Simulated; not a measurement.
# Dielectric response of BaO (110) films, part 2 of 5

Wanted: ε of rocksalt BaO (110) by finite fields on slabs, and the band edges against the vacuum where run.

Plane-wave DFT, PBE, built-in PAW (set soft_1); PAW set soft_1 (the session's first sound run).

So far, gap on the k-mesh (eV): step 2 (relaxation, 10 atoms, units 5) 1.38.

## 3. The relaxed film, single point, 10 atoms, units 5

The film was relaxed beforehand; a single point on the relaxed positions gives its levels and potential.

input.yaml

```yaml
crystal:
  lattice:
    - [3.91737157, 0.0, 0.0]
    - [0.0, 5.54, 0.0]
    - [0.0, 0.0, 25.8347431355]
  atoms:
    - { symbol: Ba, position: [0.5, 0.5, 0.3500074771] }
    - { symbol: O, position: [0.5, 0.0, 0.3574599321] }
    - { symbol: Ba, position: [0.0, 0.0, 0.4206300257] }
    - { symbol: O, position: [0.0, 0.5, 0.4161156345] }
    - { symbol: Ba, position: [0.5, 0.5, 0.4999999995] }
    - { symbol: O, position: [0.5, 0.0, 0.5000000002] }
    - { symbol: Ba, position: [0.0, 0.0, 0.5793699741] }
    - { symbol: O, position: [0.0, 0.5, 0.5838843654] }
    - { symbol: Ba, position: [0.5, 0.5, 0.649992523] }
    - { symbol: O, position: [0.5, 0.0, 0.6425400683] }
kpoints:
  mp_grid: { grid: [8, 6, 1] }
hamiltonian:
  xc: pbe
  pseudopotentials: { kind: paw, paw: { folder: soft_1 } }
scf:
  occupations: { method: fixed }
  convergence: { dr2_threshold: 1.0e-09 }
efield:
  axis: 3
  dipole_correction: true
  ramp_position: 0.97
  ramp_width: 0.06
output:
  eigenvalues: true
  write_potential: true
  write_density: true
  volumetric_format: npy
```

On the command line:

```sh
$ dft run input.yaml --threads 4 --pin off --max-ram 8192MiB --backend cpu --events-out ev --progress --plain --runs-dir out
```

Numbers of over 12 decimals in the logs are rounded to 6 here.

The program printed:

```text
[...]
Crystal: 10 atoms, lattice volume = 560.672 Å³
Basis set: ecut = 420 eV, 10997 PW (Γ)
Bands: 50, of which v1, the nominal top of the filled ones, is band 40 counted from 1 (39 counted from 0)
Symmetry: 4 space group operations
k-points: 20 of 48
[...]
SCF iter   1: F=—  HF=-32613.551638 eV  |F-HF|=—  |Δ(HF+E_count)|=         —  Δρ=8.77e-2  dr2=6.26e1  ethr=3.10e-3  p=0.000 e·Å  D=1.32e-14 V/Å  ΔV_dip=-0.00 eV  dr2_dipole=4.03e-10  V_vac-E_F(+/−)=12.42/12.42 eV  ⟨swp⟩=7.2  Hψ=4621  notcnv=0  defer=151
[...]
SCF iter  15: F=-32596.408446 eV  HF=-32596.408446 eV  |F-HF|=7.28e-12  |Δ(HF+E_count)|=  6.51e-10  Δρ=1.29e-7  dr2=5.23e-11  ethr=1.25e-12  p=0.000 e·Å  D=7.59e-9 V/Å  ΔV_dip=-0.00 eV  dr2_dipole=3.38e-14  V_vac-E_F(+/−)=2.60/2.60 eV  ⟨swp⟩=2.0  Hψ=1880  notcnv=0
SCF 1 converged in 15 iterations: F = -32596.408446 eV  dr2 = 5.23e-11
[...]
SCF converged after 15 iterations
[...]
Free energy (F): -32596.408446 eV
[...]
Internal energy: -32596.408446 eV  (E = F + TS)
E sigma→0 (E₀):  -32596.408446 eV
Fermi energy:    1.812147 eV
Dipole field:    D = -0.000000 V/Å  (p = -0.000000 e·Å, saw-weighted, corrected)
Work function:   Φ+ = 2.5965 eV   Φ− = 2.5965 eV
[...]
--- Band table (eV; the first three rows and the last of 20) ---
  k-point 0: bands = [... 36 lower, 1.3759, 1.4737, 1.5127, 1.7204, 3.1911, 3.3280, 3.5772, 4.4474, ... 6 higher]
  k-point 1: bands = [... 36 lower, 1.2369, 1.2970, 1.4041, 1.6956, 3.3142, 3.4398, 3.6336, 4.5807, ... 6 higher]
  k-point 2: bands = [... 36 lower, 0.8221, 1.2442, 1.3222, 1.6473, 3.6016, 3.7221, 3.7533, 4.7646, ... 6 higher]
  k-point 19: bands = [... 36 lower, 1.1701, 1.4238, 1.5918, 1.6870, 4.9476, 5.0094, 5.3876, 5.5920, ... 6 higher]
```

It took 25 s on 4 threads of Arm Neoverse V2, shared host; peak memory 1.3 GiB.

In the SCF lines HF is the Harris–Foulkes energy and dr2 the Hartree energy of the density residual, in eV; the loop may stop once dr2 is under the threshold and the program's other checks hold. Hψ counts applications of the Hamiltonian.

This step gave:

| Quantity | Value |
| --- | --- |
| gap on the k-mesh | 1.379 eV |
| dipole along the normal | -4.34e-7 e·Å |
| ionisation energy, upper face | 2.597 eV |
| electron affinity, upper face | 1.218 eV |

Running mean over 1.959 Å of the planar mean; the ramp of the sawtooth is left out. The electron's electrostatic potential energy less the highest filled level by z:

```csv
z (Å),electron's electrostatic potential energy less the highest filled level (eV)
4,2.60
5,2.59
6,2.57
7,2.33
8,-0.488
9,-4.46
10,-5.71
11,-4.67
12,-4.27
13,-4.84
14,-4.22
15,-4.79
16,-5.66
17,-4.14
18,0.319
19,2.42
20,2.58
21,2.59
22,2.60
```

The gap is 1.38 eV, with the valence edge 2.60 eV and the conduction edge 1.22 eV under the upper vacuum level.

## 4. Single point, 10 atoms, units 5, field 0.05 V/Å

A sawtooth potential applies the field, turning back in the middle of the vacuum. With the dipole correction the typed value is the field outside the slab. The induced dipole is small, so the SCF threshold is tight.

input.yaml: that of step 3 with these lines changed.

```diff
@@ -23,3 +23,3 @@
   occupations: { method: fixed }
-  convergence: { dr2_threshold: 1.0e-09 }
+  convergence: { dr2_threshold: 1.0e-10 }
 efield:
@@ -29,4 +29,4 @@
   ramp_width: 0.06
+  amplitude: 0.05
 output:
-  eigenvalues: true
   write_potential: true
```

The program printed:

```text
[...]
Crystal: 10 atoms, lattice volume = 560.672 Å³
Basis set: ecut = 420 eV, 10997 PW (Γ)
Bands: 50, of which v1, the nominal top of the filled ones, is band 40 counted from 1 (39 counted from 0)
Symmetry: 4 space group operations
k-points: 20 of 48
[...]
SCF iter   1: F=—  HF=-32613.553143 eV  |F-HF|=—  |Δ(HF+E_count)|=         —  Δρ=8.77e-2  dr2=6.26e1  ethr=3.10e-3  p=0.068 e·Å  D=2.19e-2 V/Å  ΔV_dip=-0.57 eV  dr2_dipole=6.76e-4  V_vac-E_F(+/−)=12.71/12.09 eV  ⟨swp⟩=7.4  Hψ=4437  notcnv=0  defer=153
[...]
SCF iter  16: F=-32596.409746 eV  HF=-32596.409746 eV  |F-HF|=1.09e-10  |Δ(HF+E_count)|=  1.93e-10  Δρ=1.31e-7  dr2=6.59e-11  ethr=1.00e-12  p=0.052 e·Å  D=1.68e-2 V/Å  ΔV_dip=-0.43 eV  dr2_dipole=6.33e-13  V_vac-E_F(+/−)=2.95/2.20 eV  ⟨swp⟩=19.9  Hψ=5023  notcnv=0
SCF 1 converged in 16 iterations: F = -32596.409746 eV  dr2 = 6.59e-11
[...]
SCF converged after 16 iterations
[...]
Free energy (F): -32596.409746 eV
[...]
Internal energy: -32596.409746 eV  (E = F + TS)
E sigma→0 (E₀):  -32596.409746 eV
Fermi energy:    1.816494 eV
Dipole field:    D = 0.016789 V/Å  (p = 0.052019 e·Å, saw-weighted, corrected)
Work function:   not extracted (applied field tilts the vacuum); planar V_es + V_field profile in the machine report
[...]
--- Band table (eV; the first three rows and the last of 20) ---
  k-point 0: bands = [... 36 lower, 1.3771, 1.4528, 1.5342, 1.7225, 3.1292, 3.3842, 3.5765, 4.3649, ... 6 higher]
  k-point 1: bands = [... 36 lower, 1.2425, 1.2947, 1.4073, 1.6977, 3.2500, 3.4978, 3.6334, 4.4926, ... 6 higher]
  k-point 2: bands = [... 36 lower, 0.8234, 1.2420, 1.3235, 1.6493, 3.5427, 3.7378, 3.7910, 4.7365, ... 6 higher]
  k-point 19: bands = [... 36 lower, 1.1676, 1.4187, 1.5940, 1.6917, 4.9035, 5.0524, 5.3810, 5.5925, ... 6 higher]
```

Run time: 25 s. Hardware: 4 threads; peak memory 1.2 GiB.

Numbers from this step:

```
gap on the k-mesh       : 1.313 eV
dipole along the normal : 0.05202 e·Å
```

The dipole is 0.0520 e·Å, and the gap on the mesh 1.313 eV.

## 5. Atoms held, 10 atoms, units 5, field -0.05 V/Å

input.yaml: that of step 4 with these lines changed.

```diff
@@ -29,3 +29,3 @@
   ramp_width: 0.06
-  amplitude: 0.05
+  amplitude: -0.05
 output:
```

The program printed:

```text
[...]
Crystal: 10 atoms, lattice volume = 560.672 Å³
Basis set: ecut = 420 eV, 10997 PW (Γ)
Bands: 50, of which v1, the nominal top of the filled ones, is band 40 counted from 1 (39 counted from 0)
Symmetry: 4 space group operations
k-points: 20 of 48
[...]
k-point 0: bands = [... 36 lower, 1.3771, 1.4528, 1.5342, 1.7225, 3.1292, 3.3842, 3.5765, 4.3649, ... 6 higher]
  k-point 1: bands = [... 36 lower, 1.2425, 1.2947, 1.4073, 1.6977, 3.2500, 3.4978, 3.6334, 4.4926, ... 6 higher]
  k-point 2: bands = [... 36 lower, 0.8234, 1.2420, 1.3235, 1.6493, 3.5427, 3.7378, 3.7910, 4.7365, ... 6 higher]
  k-point 19: bands = [... 36 lower, 1.1676, 1.4187, 1.5940, 1.6917, 4.9035, 5.0524, 5.3810, 5.5925, ... 6 higher]
[key lines of the parts left out:]
SCF converged after 16 iterations
Free energy (F): -32596.409746 eV
Fermi energy:    1.816494 eV
Dipole field:    D = -0.016789 V/Å  (p = -0.052019 e·Å, saw-weighted, corrected)
```

Wall time 24 s (4 threads); peak memory 1.2 GiB; 95 s of CPU time.

The dipole is -0.0520 e·Å, and the gap on the mesh 1.313 eV.

## 6. Response with the atoms held, 10 atoms, units 5

This step: plane-wave DFT, PBE, built-in PAW (set soft_1); response to a field along the normal, atoms held; PAW set soft_1.

The two fields give this film's response with the atoms held: the electronic part.

Numbers from this step:

* equivalent conductor thickness p/(ε₀AE): 8.675 Å
* distance between the outer atoms: 7.750 Å
* thickness: 9.793 Å

Local field over the applied field, running mean. From the potentials at -0.05 and 0.05 V/Å; running mean over 1.959 Å, taken twice. Table of local field over applied field by z:

z (Å), local field over applied field and a bar from the least value:
```
      4.5      0.992 ##############################
      5.0      0.983 ##############################
      5.5      0.964 #############################
      6.0      0.928 ############################
      6.5      0.863 #########################
      7.0      0.759 ######################
      7.5      0.621 #################
      8.0      0.467 ###########
      8.5      0.325 ######
      9.0      0.223 ##
      9.5      0.168 
     10.0      0.159 
     10.5      0.181 #
     11.0      0.211 ##
     11.5      0.237 ###
     12.0      0.250 ###
     12.5      0.254 ###
     13.0      0.254 ###
     13.5      0.253 ###
     14.0      0.247 ###
     14.5      0.229 ###
     15.0      0.201 ##
     15.5      0.171 
     16.0      0.158 
     16.5      0.180 #
     17.0      0.251 ###
     17.5      0.368 ########
     18.0      0.518 #############
     18.5      0.670 ##################
     19.0      0.797 #######################
     19.5      0.888 ##########################
     20.0      0.943 ############################
     20.5      0.972 #############################
     21.0      0.986 ##############################
     21.5      0.994 ##############################
```

Electrons, planar mean, per unit field. The induced electron density by z:

z (Å), induced electron density (e/Å³ per V/Å) and a bar from the least value:
```
      4.5    0.00004 ###############
      5.0    0.00008 ###############
      5.5    0.00016 ###############
      6.0    0.00033 ################
      6.5    0.00064 ##################
      7.0    0.00121 #####################
      7.5    0.00216 ##########################
      8.0    0.00302 ##############################
      8.5    0.00176 ########################
      9.0    0.00001 ###############
      9.5    0.00026 ################
     10.0   -0.00032 #############
     10.5   -0.00060 ###########
     11.0   -0.00041 ############
     11.5   -0.00100 #########
     12.0    0.00062 ##################
     12.5    0.00061 ##################
     13.0    0.00005 ###############
     13.5   -0.00104 #########
     14.0    0.00004 ###############
     14.5    0.00099 ####################
     15.0    0.00048 #################
     15.5    0.00035 ################
     16.0    0.00041 #################
     16.5   -0.00086 ##########
     17.0   -0.00018 ##############
     17.5   -0.00247 ##
     18.0   -0.00285 
     18.5   -0.00181 #####
     19.0   -0.00098 ##########
     19.5   -0.00051 ############
     20.0   -0.00026 #############
     20.5   -0.00013 ##############
     21.0   -0.00006 ##############
     21.5   -0.00003 ##############
```

By hand: between -0.05 and 0.05 V/Å the dipole changes by 0.1040 e·Å, a slope of 1.040 e·Å²/V. A perfect conductor of thickness t has p = ε₀AEt, so t = 180.95 × 1.040 / 21.702 = 8.67 Å (e/ε₀ = 180.95 V·Å, A in Å²).

The induced dipole is that of a conductor 8.67 Å thick.

## 7. Field on, atoms free, 10 atoms, field 0.05 V/Å

This step: plane-wave DFT, PBE, built-in PAW (set soft_1); PAW set soft_1.

Now the atoms may follow the field. A weak field makes forces of meV/Å to tens of meV/Å, so the force tolerance is set well below the usual one.

input.yaml: that of step 5 with these lines changed.

```diff
@@ -29,3 +29,6 @@
   ramp_width: 0.06
-  amplitude: -0.05
+  amplitude: 0.05
+relax:
+  f_tol: 0.0006
+  max_steps: 70
 output:
```

The program printed:

```text
[...]
Crystal: 10 atoms, lattice volume = 560.672 Å³
Basis set: ecut = 420 eV, 10997 PW (Γ), exchange–correlation on 54×80×360 points (8 copies of the dense FFT grid, shifted against one another)
Bands: 50, of which v1, the nominal top of the filled ones, is band 40 counted from 1 (39 counted from 0)
Symmetry: 4 space group operations
k-points: 20 of 48
[...]
SCF iter   1: F=—  HF=-32613.552533 eV  |F-HF|=—  |Δ(HF+E_count)|=         —  Δρ=8.77e-2  dr2=6.26e1  ethr=3.10e-3  p=0.068 e·Å  D=2.19e-2 V/Å  ΔV_dip=-0.57 eV  dr2_dipole=6.76e-4  V_vac-E_F(+/−)=12.71/12.09 eV  ⟨swp⟩=7.4  Hψ=4437  notcnv=0  defer=153
[...]
SCF iter  16: F=-32596.409706 eV  HF=-32596.409706 eV  |F-HF|=3.64e-11  |Δ(HF+E_count)|=  1.46e-10  Δρ=1.21e-7  dr2=5.70e-11  ethr=1.00e-12  p=0.052 e·Å  D=1.68e-2 V/Å  ΔV_dip=-0.43 eV  dr2_dipole=2.29e-13  V_vac-E_F(+/−)=2.95/2.20 eV  ⟨swp⟩=7.2  Hψ=5112  notcnv=0
SCF 1 converged in 16 iterations: F = -32596.409706 eV  dr2 = 5.70e-11
[...]
relax step   1: F+E_penalty+E_count = -32596.40970634 eV  Δ(F+E_penalty+E_count) = +0.000e0 eV  max|allowed force component| = 3.315e-2 eV/Å  Δτ_max = 0.0000 Å  (16 SCF iters, accepted)
[...]
SCF iter  11: F=-32596.399503 eV  HF=-32596.399503 eV  |F-HF|=5.82e-11  |Δ(HF+E_count)|=  7.09e-10  Δρ=1.10e-7  dr2=4.90e-11  ethr=1.00e-12  p=0.134 e·Å  D=4.32e-2 V/Å  ΔV_dip=-1.12 eV  dr2_dipole=7.21e-13  V_vac-E_F(+/−)=2.54/2.47 eV  ⟨swp⟩=6.7  Hψ=5047  notcnv=0
SCF 2 converged in 11 iterations: F = -32596.399503 eV  dr2 = 4.90e-11
relax step   2: F+E_penalty+E_count = -32596.39950311 eV  Δ(F+E_penalty+E_count) = +1.020e-2 eV  max|allowed force component| = 2.344e-1 eV/Å  Δτ_max = 0.0373 Å  (11 SCF iters, rejected (line search))
SCF iter   1: F=—  HF=-32596.417307 eV  |F-HF|=—  |Δ(HF+E_count)|=         —  Δρ=1.04e-3  dr2=2.25e-2  ethr=3.00e-4  p=0.134 e·Å  D=4.32e-2 V/Å  ΔV_dip=-1.12 eV  dr2_dipole=1.05e-2  V_vac-E_F(+/−)=2.53/2.47 eV  ⟨swp⟩=4.2  Hψ=1908  notcnv=0  defer=158
[...]
SCF iter  11: F=-32596.410024 eV  HF=-32596.410024 eV  |F-HF|=5.09e-11  |Δ(HF+E_count)|=  5.06e-10  Δρ=1.09e-7  dr2=4.81e-11  ethr=1.00e-12  p=0.064 e·Å  D=2.08e-2 V/Å  ΔV_dip=-0.54 eV  dr2_dipole=3.12e-13  V_vac-E_F(+/−)=2.90/2.26 eV  ⟨swp⟩=6.7  Hψ=4993  notcnv=0
SCF 3 converged in 11 iterations: F = -32596.410024 eV  dr2 = 4.81e-11
relax step   3: F+E_penalty+E_count = -32596.41002363 eV  Δ(F+E_penalty+E_count) = -3.173e-4 eV  max|allowed force component| = 4.719e-3 eV/Å  Δτ_max = 0.0047 Å  (11 SCF iters, accepted)
[...]
relax step   4: F+E_penalty+E_count = -32596.41002667 eV  Δ(F+E_penalty+E_count) = -3.043e-6 eV  max|allowed force component| = 1.678e-3 eV/Å  Δτ_max = 0.0005 Å  (7 SCF iters, accepted)
[...]
relax step   5: F+E_penalty+E_count = -32596.41002735 eV  Δ(F+E_penalty+E_count) = -6.816e-7 eV  max|allowed force component| = 8.466e-4 eV/Å  Δτ_max = 0.0002 Å  (6 SCF iters, accepted)
SCF iter   1: F=—  HF=-32596.410028 eV  |F-HF|=—  |Δ(HF+E_count)|=         —  Δρ=4.93e-6  dr2=3.09e-7  ethr=2.28e-9  p=0.065 e·Å  D=2.09e-2 V/Å  ΔV_dip=-0.54 eV  dr2_dipole=2.26e-9  V_vac-E_F(+/−)=2.90/2.26 eV  ⟨swp⟩=2.0  Hψ=1620  notcnv=0  defer=86
[...]
SCF iter   6: F=-32596.410028 eV  HF=-32596.410028 eV  |F-HF|=1.46e-11  |Δ(HF+E_count)|=  8.37e-11  Δρ=1.11e-7  dr2=5.78e-11  ethr=1.00e-12  p=0.065 e·Å  D=2.09e-2 V/Å  ΔV_dip=-0.54 eV  dr2_dipole=6.29e-14  V_vac-E_F(+/−)=2.90/2.26 eV  ⟨swp⟩=6.2  Hψ=4941  notcnv=0
SCF 6 converged in 6 iterations: F = -32596.410028 eV  dr2 = 5.78e-11
relax step   6: F+E_penalty+E_count = -32596.41002754 eV  Δ(F+E_penalty+E_count) = -1.867e-7 eV  max|allowed force component| = 4.896e-4 eV/Å  Δτ_max = 0.0001 Å  (6 SCF iters, accepted)
NSCF: frozen V_eff on 20 k-points
[...]
SCF converged after 6 iterations
[...]
Free energy (F): -32596.410028 eV
[...]
Internal energy: -32596.410028 eV  (E = F + TS)
E sigma→0 (E₀):  -32596.410028 eV
Fermi energy:    1.811993 eV
Dipole field:    D = 0.020931 V/Å  (p = 0.064853 e·Å, saw-weighted, corrected)
Work function:   not extracted (applied field tilts the vacuum); planar V_es + V_field profile in the machine report
[...]
--- Forces (eV/Å), atoms counted from 1 ---
  atom   1  Ba     0.00000000    -0.00000000    -0.00013276
  atom   2  O      0.00000000     0.00000000     0.00002750
  atom   3  Ba     0.00000000    -0.00000000    -0.00009095
  atom   4  O      0.00000000     0.00000000     0.00048938
  atom   5  Ba     0.00000000    -0.00000000    -0.00016017
  atom   6  O      0.00000000    -0.00000000    -0.00021532
  atom   7  Ba     0.00000000    -0.00000000    -0.00016600
  atom   8  O      0.00000000     0.00000000     0.00048049
  atom   9  Ba     0.00000000    -0.00000000    -0.00024075
  atom  10  O      0.00000000     0.00000000     0.00000630
  max |Σ_I F_I| component: 2.28e-6 eV/Å
--- Band table (eV; the first three rows and the last of 20) ---
  k-point 0: bands = [... 36 lower, 1.3756, 1.4734, 1.5126, 1.7202, 3.1682, 3.3478, 3.5768, 4.3980, ... 6 higher]
  k-point 1: bands = [... 36 lower, 1.2367, 1.2969, 1.4038, 1.6954, 3.2902, 3.4609, 3.6332, 4.5273, ... 6 higher]
  k-point 2: bands = [... 36 lower, 0.8221, 1.2442, 1.3219, 1.6470, 3.5810, 3.7344, 3.7592, 4.7542, ... 6 higher]
  k-point 19: bands = [... 36 lower, 1.1700, 1.4235, 1.5916, 1.6870, 4.9409, 5.0174, 5.3874, 5.5918, ... 6 higher]
--- Relaxed structure (6 steps of the walk, 5 accepted, 0 SCFs on fresh bases) ---
  F+E_penalty+E_count = -32596.41002754 eV   max|allowed force component| = 4.896e-4 eV/Å
  atoms:
    - { symbol: Ba, position: [0.500000, 0.500000, 0.350124] }
    - { symbol: O, position: [0.500000, 0, 0.357305] }
    - { symbol: Ba, position: [0.0, 0, 0.420623] }
    - { symbol: O, position: [0.0, 0.500000, 0.416128] }
    - { symbol: Ba, position: [0.500000, 0.500000, 0.500155] }
    - { symbol: O, position: [0.500000, 0, 0.499828] }
    - { symbol: Ba, position: [0.0, 0, 0.579377] }
    - { symbol: O, position: [0.0, 0.500000, 0.583922] }
    - { symbol: Ba, position: [0.500000, 0.500000, 0.650134] }
    - { symbol: O, position: [0.500000, 0, 0.642403] }
```

It took 71 s on 4 threads; peak memory 1.1 GiB.

Hardly anything moved in the relaxation; the energy changed by under 0.2 meV an atom.

Numbers from this step:

```
gap on the k-mesh       : 1.356 eV
dipole along the normal : 0.06485 e·Å
```

The relaxation took 6 steps and lowered the energy by 3.2e-4 eV; the largest force on the free atoms ends at 4.9e-4 eV/Å.

The dipole is 0.0649 e·Å, and the gap on the mesh 1.356 eV.

## 8. Relaxing in the field, 10 atoms, field -0.05 V/Å

The opposite sign, again from the field-free geometry; the difference of the two cancels what relaxes without a field.

input.yaml: that of step 7 with these lines changed.

```diff
@@ -29,3 +29,3 @@
   ramp_width: 0.06
-  amplitude: 0.05
+  amplitude: -0.05
 relax:
```

The program printed:

```text
[...]
Crystal: 10 atoms, lattice volume = 560.672 Å³
Basis set: ecut = 420 eV, 10997 PW (Γ), exchange–correlation on 54×80×360 points (8 copies of the dense FFT grid, shifted against one another)
Bands: 50, of which v1, the nominal top of the filled ones, is band 40 counted from 1 (39 counted from 0)
Symmetry: 4 space group operations
k-points: 20 of 48
[...]
- { symbol: O, position: [0.500000, 0, 0.357597] }
    - { symbol: Ba, position: [0.0, 0, 0.420623] }
    - { symbol: O, position: [0.0, 0.500000, 0.416078] }
    - { symbol: Ba, position: [0.500000, 0.500000, 0.499845] }
    - { symbol: O, position: [0.500000, 0, 0.500172] }
    - { symbol: Ba, position: [0.0, 0, 0.579377] }
    - { symbol: O, position: [0.0, 0.500000, 0.583872] }
    - { symbol: Ba, position: [0.500000, 0.500000, 0.649876] }
    - { symbol: O, position: [0.500000, 0, 0.642695] }
[key lines of the parts left out:]
SCF converged after 6 iterations
Free energy (F): -32596.410028 eV
Fermi energy:    1.811993 eV
Dipole field:    D = -0.020931 V/Å  (p = -0.064853 e·Å, saw-weighted, corrected)
```

Wall time 72 s (4 threads); peak memory 1.1 GiB; 4.7 min of CPU time.

No atom moved by 0.005 Å in the relaxation.

The relaxation took 6 steps and lowered the energy by 3.2e-4 eV; the largest force on the free atoms ends at 4.9e-4 eV/Å.

The dipole is -0.0649 e·Å, and the gap on the mesh 1.356 eV.

## 9. Response with the atoms relaxed, 10 atoms, units 5

This step: plane-wave DFT, PBE, built-in PAW (set soft_1); response to a field along the normal, atoms relaxed; PAW set soft_1.

The two relaxed runs give the static response.

Numbers from this step:

* equivalent conductor thickness p/(ε₀AE): 10.81 Å
* distance between the outer atoms: 7.751 Å

Local field over the applied field, running mean. From the potentials at -0.05 and 0.05 V/Å; running mean over 1.959 Å, taken twice. Local field over applied field against z:

```csv
z (Å),local field over applied field
5,0.985
6,0.951
7,0.802
8,0.287
9,-0.183
10,0.0121
11,0.285
12,-0.0159
13,-0.263
14,0.0763
15,0.282
16,-0.0575
17,-0.161
18,0.390
19,0.858
20,0.957
21,0.988
```

The induced dipole is that of a conductor 10.81 Å thick.

(Continued in part 3 of 5.)

[Logs are printed without paths, hosts, clocks, repeated set-up lines and the standing remarks that a program may print on its own settings, such as how far it seeks lower states.]

[Hosts, paths, dates, database ids (printed as entryN), source tags and the programs' standing remarks are cut or masked in the printed files.]

[Maps of the electrostatic potential energy from the program leave out the sawtooth potential of an applied field or a dipole correction, so their vacuum need not be flat; planar profiles and work functions include it.]
